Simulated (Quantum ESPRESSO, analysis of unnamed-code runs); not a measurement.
# LiF (Fm-3m):H_F (0), modes by finite differences (Quantum ESPRESSO)

Aim: the highest vibrational modes at H_F in LiF (Fm-3m), charge 0, from forces under small displacements. Model: a cell of 54 host atoms with 1 F taken out and 1 H put in.

Method: Quantum ESPRESSO plane-wave DFT, LDA, GBRV 1.5 LDA potentials; relaxation and finite-displacement force constants of a defect supercell, in Quantum ESPRESSO 7.5.

**1. The structure**

The cell holds 54 atoms: 27 Li, 26 F and 1 H. Cell: a = 8.298 Å, b = 8.298 Å, c = 8.298 Å, α = 60.0°, β = 60.0°, γ = 60.0°. It derives from LiF. Nearest the centre at fractional (0.500, 0.500, 0.500): H28 at 0.01 Å, Li47 at 1.94 Å, Li51 at 1.95 Å, Li33 at 1.95 Å, Li45 at 1.95 Å, Li29 at 1.96 Å, Li35 at 1.96 Å, F34 at 2.74 Å.

The host's cell was relaxed beforehand at this level; the supercell's shortest repeat is 8.3 Å, and it is sampled at the zone centre.

**2. Relaxation**

Harmonic modes want a structure without forces; the start is slightly displaced and has no symmetry.

Contents of pw.in:

```
&CONTROL
  calculation = 'relax'
  prefix = 'pwscf'
  outdir = './tmp'
  pseudo_dir = './pseudo'
  tprnfor = .true.
  disk_io = 'low'
  nstep = 90
  forc_conv_thr = 0.00047
  etot_conv_thr = 0.0001
/
&SYSTEM
  ibrav = 0
  nat = 54
  ntyp = 3
  ecutwfc = 45
  ecutrho = 360
  nbnd = 140
  occupations = 'smearing'
  smearing = 'fd'
  degauss = 0.00073499
  nosym = .true.
/
&ELECTRONS
  conv_thr = 5d-08
  electron_maxstep = 100
  mixing_beta = 0.5
/
&IONS
  ion_dynamics = 'bfgs'
/
ATOMIC_SPECIES
Li     6.9400 li_lda_v1.4.uspp.F.UPF
F     18.9984 f_lda_v1.4.uspp.F.UPF
H      1.0080 h_lda_v1.4.uspp.F.UPF
CELL_PARAMETERS angstrom
   0.0000000000    5.8678392725    5.8678392725
   5.8678392725    0.0000000000    5.8678392725
   5.8678392725    5.8678392725    0.0000000000
ATOMIC_POSITIONS crystal
Li     0.0000298801   -0.0007306607    0.0007338053
F      0.1659563641    0.1648420160    0.1662146910
Li     0.0010070127   -0.0022652437    0.3357523226
F      0.1685419787    0.1657036675    0.4993768747
Li    -0.0013614050    0.0012866284    0.6656495095
F      0.1634749464    0.1686885804    0.8330888282
Li    -0.0015721929    0.3301974856   -0.0017242618
F      0.1656938755    0.5016662262    0.1643994753
Li    -0.0036560840    0.3305558062    0.3365115644
F      0.1674380336    0.4995182857    0.4991046498
Li     0.0000944088    0.3307375291    0.6653509737
F      0.1680243230    0.4965780370    0.8346876599
Li     0.0004260228    0.6647487818    0.0018347494
F      0.1670321520    0.8331308938    0.1665835617
Li     0.0033999135    0.6667403233    0.3301280576
F      0.1698951311    0.8304099745    0.4989683817
Li     0.0043510224    0.6642642143    0.6674293236
F      0.1690318832    0.8324423126    0.8311586032
Li     0.3343624708   -0.0011991761    0.0007165910
F      0.5001222078    0.1648172585    0.1702217646
Li     0.3326441813    0.0010144892    0.3328381288
F      0.5005262120    0.1656389175    0.4979929152
Li     0.3319566729   -0.0020066832    0.6709708665
F      0.4992958984    0.1622775311    0.8356911188
Li     0.3354076462    0.3344723370   -0.0023230081
F      0.4982295103    0.5008282965    0.1676006984
Li     0.3350533445    0.3305191589    0.3355079314
H      0.5006844500    0.4990068236    0.5002168760
Li     0.3321468177    0.3344903965    0.6650052844
F      0.5028922028    0.4987772921    0.8334221114
Li     0.3337840807    0.6653471083    0.0012578399
F      0.4993939717    0.8354306662    0.1672588920
Li     0.3332686194    0.6624158122    0.3342842680
F      0.5010620491    0.8299707928    0.4981596144
Li     0.3349297225    0.6629441375    0.6708085651
F      0.5016901803    0.8329034465    0.8321682287
Li     0.6675267857    0.0009355921   -0.0013865402
F      0.8312464091    0.1685511791    0.1661111979
Li     0.6656058856    0.0017250096    0.3316985277
F      0.8359187430    0.1645739748    0.4998994915
Li     0.6656454927    0.0007179709    0.6661769906
F      0.8349044124    0.1660231176    0.8288700291
Li     0.6682376186    0.3272988224    0.0005932396
F      0.8322811005    0.5030435734    0.1655575494
Li     0.6661315838    0.3370616242    0.3299397940
F      0.8310563943    0.5015767249    0.5021087215
Li     0.6670287694    0.3357795559    0.6638117750
F      0.8329478487    0.4983575753    0.8335879595
Li     0.6674404829    0.6691063058   -0.0040400743
F      0.8347819080    0.8319188204    0.1676872844
Li     0.6664206058    0.6654806049    0.3327442863
F      0.8324601657    0.8334398089    0.4999138703
Li     0.6695115635    0.6680500491    0.6617592238
F      0.8332751336    0.8342538428    0.8306969455
K_POINTS gamma
```

On the command line:

```bash
$ OMP_NUM_THREADS=1 mpirun -n 4 pw.x -in pw.in > pw.out
```

Log:

```text
[shortened: banners, details of potentials and solvers, and blank lines are left out]
     gamma-point specific algorithms are used
     bravais-lattice index     =            0
     lattice parameter (alat)  =      15.6817  a.u.
     unit-cell volume          =    2726.8499 (a.u.)^3
     number of atoms/cell      =           54
     number of atomic types    =            3
     number of electrons       =       264.00
     number of Kohn-Sham states=          140
     kinetic-energy cutoff     =      45.0000  Ry
     charge density cutoff     =     360.0000  Ry
     scf convergence threshold =      5.0E-08
     mixing beta               =       0.5000
     number of iterations used =            8  plain     mixing
     energy convergence thresh.=      1.0E-04
     force convergence thresh. =      4.7E-04
     Exchange-correlation=  SLA  PZ   NOGX NOGC
                           (   1   1   0   0   0   0   0)
     nstep                     =           90
     crystal axes: (cart. coord. in units of alat)
               a(1) = (   0.000000   0.707107   0.707107 )
               a(2) = (   0.707107   0.000000   0.707107 )
               a(3) = (   0.707107   0.707107   0.000000 )
     PseudoPot. # 1 for Li read from file:
     li_lda_v1.4.uspp.F.UPF
     Pseudo is Ultrasoft, Zval =  3.0
     PseudoPot. # 2 for F  read from file:
     f_lda_v1.4.uspp.F.UPF
     Pseudo is Ultrasoft, Zval =  7.0
     PseudoPot. # 3 for H  read from file:
     h_lda_v1.4.uspp.F.UPF
     Pseudo is Ultrasoft, Zval =  1.0
     atomic species   valence    mass     pseudopotential
     Li                3.00     6.94000     Li( 1.00)
     F                 7.00    18.99840     F ( 1.00)
     H                 1.00     1.00800     H ( 1.00)
     No symmetry found
     site n.     atom                  positions (alat units)
         1        Li     tau(   1) = (   0.0000022   0.0005400  -0.0004955  )
         2        F      tau(   2) = (   0.2340924   0.2348804   0.2339098  )
         3        Li     tau(   3) = (   0.2358110   0.2381248  -0.0008897  )
         4        F      tau(   4) = (   0.4702830   0.4722900   0.2363474  )
[...]
number of k points=     1  Fermi-Dirac smearing, width (Ry)=  0.0007
                       cart. coord. in units 2pi/alat
        k(    1) = (   0.0000000   0.0000000   0.0000000), wk =   2.0000000
     Dense  grid:   157302 G-vectors     FFT dimensions: (  96,  96,  96)
     Smooth grid:    55498 G-vectors     FFT dimensions: (  72,  72,  72)
     starting charge     251.8296, renormalised to     264.0000
     Self-consistent Calculation
     iteration #  1     ecut=    45.00 Ry     beta= 0.50
     total energy              =   -1656.98324302 Ry
     estimated scf accuracy    <       1.17890074 Ry
     iteration #  2     ecut=    45.00 Ry     beta= 0.50
     total energy              =   -1657.09867592 Ry
     estimated scf accuracy    <       0.13515133 Ry
     iteration #  3     ecut=    45.00 Ry     beta= 0.50
     total energy              =   -1657.09992767 Ry
     estimated scf accuracy    <       0.02072450 Ry
[...]
estimated scf accuracy    <       0.00015512 Ry
     iteration #  7     ecut=    45.00 Ry     beta= 0.50
     total energy              =   -1657.10440420 Ry
     estimated scf accuracy    <       0.00011616 Ry
     iteration #  8     ecut=    45.00 Ry     beta= 0.50
     total energy              =   -1657.10441377 Ry
     estimated scf accuracy    <       0.00000690 Ry
     iteration #  9     ecut=    45.00 Ry     beta= 0.50
     End of self-consistent calculation
          k = 0.0000 0.0000 0.0000 (  6926 PWs)   bands (ev):
   -38.5375 -38.5087 -38.4862 -38.4647 -38.4618 -38.4576 -38.4469 -38.4456
   -38.4377 -38.4351 -38.4288 -38.4240 -38.4171 -38.4137 -38.4130 -38.4094
   -38.4007 -38.3948 -38.3820 -38.3778 -38.3736 -38.3635 -38.3568 -38.3446
   -38.3157 -38.3127 -38.2919 -18.7620 -18.4556 -18.4317 -18.4233 -18.4134
[...]
the Fermi energy is     5.7870 ev
!    total energy              =   -1657.10441563 Ry
     estimated scf accuracy    <       0.00000002 Ry
     smearing contrib. (-TS)   =       0.00000000 Ry
     internal energy E=F+TS    =   -1657.10441563 Ry
     The total energy is F=E-TS. E is the sum of the following terms:
     one-electron contribution =    -685.09059282 Ry
     hartree contribution      =     446.77890133 Ry
     xc contribution           =    -330.33778185 Ry
     ewald contribution        =   -1088.45494229 Ry
     convergence has been achieved in   9 iterations
     Forces acting on atoms (cartesian axes, Ry/au):
     atom    1 type  1   force =    -0.00123466    0.00035025   -0.00031063
     atom    2 type  2   force =     0.00386804    0.00031138    0.00154581
     atom    3 type  1   force =    -0.00185465   -0.00181566   -0.00019802
     atom    4 type  2   force =     0.00177638   -0.00281440   -0.00161892
[...]
Total force =     0.036614     Total SCF correction =     0.000160
     BFGS Geometry Optimization
     Energy error            =      1.3E-03 Ry
     Gradient error          =      9.1E-03 Ry/Bohr
     number of scf cycles    =   1
     number of bfgs steps    =   0
     energy             new  =   -1657.1044156297 Ry
     new trust radius        =       0.0091812705 bohr
     new conv_thr            =       0.0000000500 Ry
ATOMIC_POSITIONS (crystal)
Li               0.0000873392       -0.0008161332        0.0007079330
F                0.1658656917        0.1650720932        0.1663334442
Li               0.0009998414       -0.0022759308        0.3355957528
F                0.1682619750        0.1658376726        0.4994030680
[...]
Self-consistent Calculation
[...]
k = 0.0000 0.0000 0.0000 (  6926 PWs)   bands (ev):
[...]
the Fermi energy is     5.7780 ev
!    total energy              =   -1657.10960739 Ry
[...]
convergence has been achieved in   5 iterations
     Forces acting on atoms (cartesian axes, Ry/au):
[...]
Total force =     0.001954     Total SCF correction =     0.000037
[...]
number of scf cycles    =  12
     number of bfgs steps    =  11
     energy             old  =   -1657.1095925560 Ry
     energy             new  =   -1657.1096073878 Ry
     CASE: energy            _new < energy            _old
     new trust radius        =       0.0024579966 bohr
[...]
ATOMIC_POSITIONS (crystal)
[...]
Self-consistent Calculation
     iteration #  1     ecut=    45.00 Ry     beta= 0.50
     total energy              =   -1657.10961498 Ry
     estimated scf accuracy    <       0.00000158 Ry
     iteration #  2     ecut=    45.00 Ry     beta= 0.50
     total energy              =   -1657.10961505 Ry
     estimated scf accuracy    <       0.00000013 Ry
     iteration #  3     ecut=    45.00 Ry     beta= 0.50
     total energy              =   -1657.10961507 Ry
     estimated scf accuracy    <          8.9E-09 Ry
     iteration #  4     ecut=    45.00 Ry     beta= 0.50
     total energy              =   -1657.10961507 Ry
     estimated scf accuracy    <          1.1E-09 Ry
     iteration #  5     ecut=    45.00 Ry     beta= 0.50
     End of self-consistent calculation
          k = 0.0000 0.0000 0.0000 (  6926 PWs)   bands (ev):
   -38.5128 -38.4456 -38.4452 -38.4449 -38.4435 -38.4413 -38.4374 -38.4358
   -38.4336 -38.4201 -38.4197 -38.4183 -38.4171 -38.4163 -38.4047 -38.4026
   -38.4010 -38.3994 -38.3982 -38.3977 -38.3966 -38.3792 -38.3588 -38.3586
   -38.3580 -38.3516 -38.3510 -18.7616 -18.4161 -18.4156 -18.4154 -18.4086
[...]
the Fermi energy is     5.7773 ev
!    total energy              =   -1657.10961507 Ry
     estimated scf accuracy    <          9.0E-11 Ry
     smearing contrib. (-TS)   =       0.00000000 Ry
     internal energy E=F+TS    =   -1657.10961507 Ry
     The total energy is F=E-TS. E is the sum of the following terms:
     one-electron contribution =    -686.05500268 Ry
     hartree contribution      =     447.22399501 Ry
     xc contribution           =    -330.33631690 Ry
     ewald contribution        =   -1087.94229050 Ry
     convergence has been achieved in   5 iterations
     Forces acting on atoms (cartesian axes, Ry/au):
     atom    1 type  1   force =     0.00005264   -0.00010527    0.00013633
     atom    2 type  2   force =     0.00004667    0.00022537   -0.00008564
     atom    3 type  1   force =    -0.00001225    0.00006411    0.00021620
     atom    4 type  2   force =    -0.00009950   -0.00005353    0.00025155
[...]
Total force =     0.001733     Total SCF correction =     0.000032
     Energy error            =      7.7E-06 Ry
     Gradient error          =      4.0E-04 Ry/Bohr
     bfgs converged in  13 scf cycles and  12 bfgs steps
     (criteria: energy <  1.0E-04 Ry, force <  4.7E-04 Ry/Bohr)
     End of BFGS Geometry Optimization
     Final energy             =   -1657.1096150691 Ry
Begin final coordinates
ATOMIC_POSITIONS (crystal)
Li               0.0002978876       -0.0007731793       -0.0002438133
F                0.1667893574        0.1659725588        0.1663569682
Li               0.0001814884       -0.0006563010        0.3330651489
F                0.1667953954        0.1657748978        0.5000257559
[...]
End final coordinates
   JOB DONE.
```

The job ended after 84 s (4 MPI ranks of Arm Neoverse V2, shared host; peak memory 0.51 GiB; 5.6 min of CPU time).

Relaxation path:

| step | energy less that of the first step (eV) |
| --- | --- |
| 0 | 0.0000 |
| 1 | -0.0168 |
| 2 | -0.0326 |
| 3 | -0.0508 |
| 4 | -0.0644 |
| 5 | -0.0661 |
| 6 | -0.0679 |
| 7 | -0.0694 |
| 8 | -0.0700 |
| 9 | -0.0702 |
| 10 | -0.0704 |
| 11 | -0.0706 |
| 12 | -0.0707 |

The atoms that moved most (Å):

| atom | dx | dy | dz | length |
| --- | --- | --- | --- | --- |
| Li7 | 0.023 | 0.018 | 0.024 | 0.038 |
| Li43 | 0.026 | -0.014 | 0.024 | 0.038 |
| Li45 | -0.020 | 0.021 | -0.021 | 0.036 |
| Li9 | -0.007 | 0.000 | 0.035 | 0.035 |
| Li35 | 0.005 | -0.031 | 0.010 | 0.033 |
| Li33 | 0.014 | -0.017 | 0.024 | 0.033 |
| Li47 | -0.004 | 0.026 | -0.018 | 0.032 |
| Li53 | 0.014 | 0.012 | -0.025 | 0.031 |

First to last step the energy falls by 0.071 eV; the largest move, 0.038 Å, is that of Li7 and 1 other atom alike.

**3. Displaced atoms**

Forces at +u and −u give one row of force constants by a central difference; the threshold is tighter, since small differences of forces are read.

7 atoms, the light atom and those nearest to it (H28, Li29, Li33, Li35, Li45, Li47 and Li51) are moved by ±0.015 Å along x, y and z, one at a time: 42 runs. The first:

Contents of pw.in:

```
&CONTROL
  calculation = 'scf'
  prefix = 'pwscf'
  outdir = './tmp'
  pseudo_dir = './pseudo'
  tprnfor = .true.
  disk_io = 'low'
/
&SYSTEM
  ibrav = 0
  nat = 54
  ntyp = 3
  ecutwfc = 45
  ecutrho = 360
  nbnd = 140
  occupations = 'smearing'
  smearing = 'fd'
  degauss = 0.00073499
  nosym = .true.
/
&ELECTRONS
  conv_thr = 1d-09
  electron_maxstep = 100
  mixing_beta = 0.5
  startingpot = 'file'
  startingwfc = 'file'
/
ATOMIC_SPECIES
Li     6.9400 li_lda_v1.4.uspp.F.UPF
F     18.9984 f_lda_v1.4.uspp.F.UPF
H      1.0080 h_lda_v1.4.uspp.F.UPF
CELL_PARAMETERS angstrom
   0.0000000000    5.8678392725    5.8678392725
   5.8678392725    0.0000000000    5.8678392725
   5.8678392725    5.8678392725    0.0000000000
ATOMIC_POSITIONS crystal
Li     0.0002978876   -0.0007731793   -0.0002438133
F      0.1667893574    0.1659725588    0.1663569682
[... 25 atom lines left out ...]
H      0.4989819699    0.5007568585    0.5009546169
Li     0.3324078956    0.3313755518    0.6676702235
[... 3 atom lines left out ...]
Li     0.3326469969    0.6671011949    0.3320407182
[... 1 atom line left out ...]
Li     0.3328157603    0.6668126997    0.6677083021
[... 11 atom lines left out ...]
Li     0.6680938528    0.3316029473    0.6672621823
[... 3 atom lines left out ...]
Li     0.6681219153    0.6674093837    0.3316821835
[... 2 atom lines left out ...]
F      0.8337241249    0.8329075282    0.8328757732
K_POINTS gamma
```

Log:

```text
[shortened: banners, details of potentials and solvers, and blank lines are left out]
[banner, memory and clock lines left out]
     gamma-point specific algorithms are used
     bravais-lattice index     =            0
     lattice parameter (alat)  =      15.6817  a.u.
     unit-cell volume          =    2726.8499 (a.u.)^3
     number of atoms/cell      =           54
     number of atomic types    =            3
     number of electrons       =       264.00
     number of Kohn-Sham states=          140
     kinetic-energy cutoff     =      45.0000  Ry
     charge density cutoff     =     360.0000  Ry
     scf convergence threshold =      1.0E-09
     mixing beta               =       0.5000
     number of iterations used =            8  plain     mixing
     Exchange-correlation=  SLA  PZ   NOGX NOGC
                           (   1   1   0   0   0   0   0)
     crystal axes: (cart. coord. in units of alat)
               a(1) = (   0.000000   0.707107   0.707107 )
[...]
The initial density is read from file :
     ./tmp/pwscf.save/charge-density
     Self-consistent Calculation
     iteration #  1     ecut=    45.00 Ry     beta= 0.50
     total energy              =   -1657.10954360 Ry
     estimated scf accuracy    <       0.00047732 Ry
     iteration #  2     ecut=    45.00 Ry     beta= 0.50
[...]
total energy              =   -1657.10958061 Ry
     estimated scf accuracy    <          3.6E-09 Ry
     iteration #  7     ecut=    45.00 Ry     beta= 0.50
[...]
k = 0.0000 0.0000 0.0000 (  6926 PWs)   bands (ev):
   -38.5128 -38.4457 -38.4453 -38.4451 -38.4435 -38.4412 -38.4375 -38.4358
[...]
the Fermi energy is     5.7773 ev
!    total energy              =   -1657.10958061 Ry
     estimated scf accuracy    <          1.6E-10 Ry
[...]
convergence has been achieved in   7 iterations
     Forces acting on atoms (cartesian axes, Ry/au):
     atom    1 type  1   force =     0.00001828   -0.00010498    0.00013654
[...]
Total force =     0.003099     Total SCF correction =     0.000049
```

Run time: 7.4 s. Hardware: 4 MPI ranks; peak memory 0.52 GiB; 29 s of CPU time.

Force on H28 when it is itself moved (eV/Å):

| move | Fx | Fy | Fz |
| --- | --- | --- | --- |
| −x | 0.0527 | 0.0011 | -0.0010 |
| +x | -0.0590 | 0.0011 | -0.0011 |
| −y | -0.0032 | 0.0571 | -0.0010 |
| +y | -0.0031 | -0.0550 | -0.0010 |
| −z | -0.0031 | 0.0011 | 0.0545 |
| +z | -0.0032 | 0.0011 | -0.0566 |

The 42 runs took 5.5 min together.

**4. The modes**

The force constants among the moved atoms are symmetrised, corrected on the diagonal by the sum over all atoms, weighted by the masses and diagonalised.

Frequencies (cm⁻¹): 349, 350, 350, 367, 367, 371, 371, 371, 393, 394, 394, 435, 435, 436, 477, 477, 478, 519, 1005, 1008, 1009.

The highest, neighbours within 1.3 cm⁻¹ together:

| mode (cm⁻¹) | modes | mostly on | share |
| --- | --- | --- | --- |
| 1009 | 1 | H28 | 0.99 |
| 1008 | 1 | H28 | 0.99 |
| 1005 | 1 | H28 | 0.99 |
| 519 | 1 | 6 Li atoms | 1.00 |
| 477 | 3 | 6 Li atoms | 1.00 |
| 436 | 3 | 6 Li atoms | 1.00 |

With one mass changed (modes that lie mostly on that atom and can be followed):

| atom | new mass (u) | mode (cm⁻¹) | with the new mass (cm⁻¹) | old over new |
| --- | --- | --- | --- | --- |
| H28 | 2.014 | 1009 | 719 | 1.404 |
| H28 | 2.014 | 1008 | 718 | 1.404 |
| H28 | 2.014 | 1005 | 716 | 1.404 |

**5. Results**

```json
{"atoms displaced": "7", "highest modes": "1009, 1008, 1005, 519 cm⁻¹", "highest mode lies on": "H28, share 0.99"}
```

The highest mode lies at 1009 cm⁻¹, with a share of 0.99 on H28. In the relaxed cell the nearest neighbours of H28 are Li33 at 1.97 Å, Li35 at 1.97 Å and Li47 at 1.97 Å. Whether the electrons beyond those of H⁺ bind to the hydrogen or fill the cell's lowest conduction state wasn't tested here. A mass of 2.01 u on H28 moves the 1009 cm⁻¹ mode to 719 cm⁻¹, a ratio of 1.404 against 1.414 for the atom alone on a fixed wall. The host's spectrum isn't part of this session; modes inside it are discrete here only because the other atoms are held. The runs told in this session's steps took 6.9 min of wall time together, on 4 MPI ranks. Limits: harmonic modes at zero temperature, one cell at the zone centre, and LDA's own bond lengths, which move frequencies by a few per cent; hydrogen in a bridge or a short hydrogen bond is strongly anharmonic, and modes on the outer displaced atoms depend on the cut.

[Logs are printed without paths, hosts, clocks, repeated set-up lines and the standing remarks that a program may print on its own settings, such as how far it seeks lower states.]

[Hosts, paths, dates, database ids (printed as entryN), source tags and the programs' standing remarks are cut or masked in the printed files.]
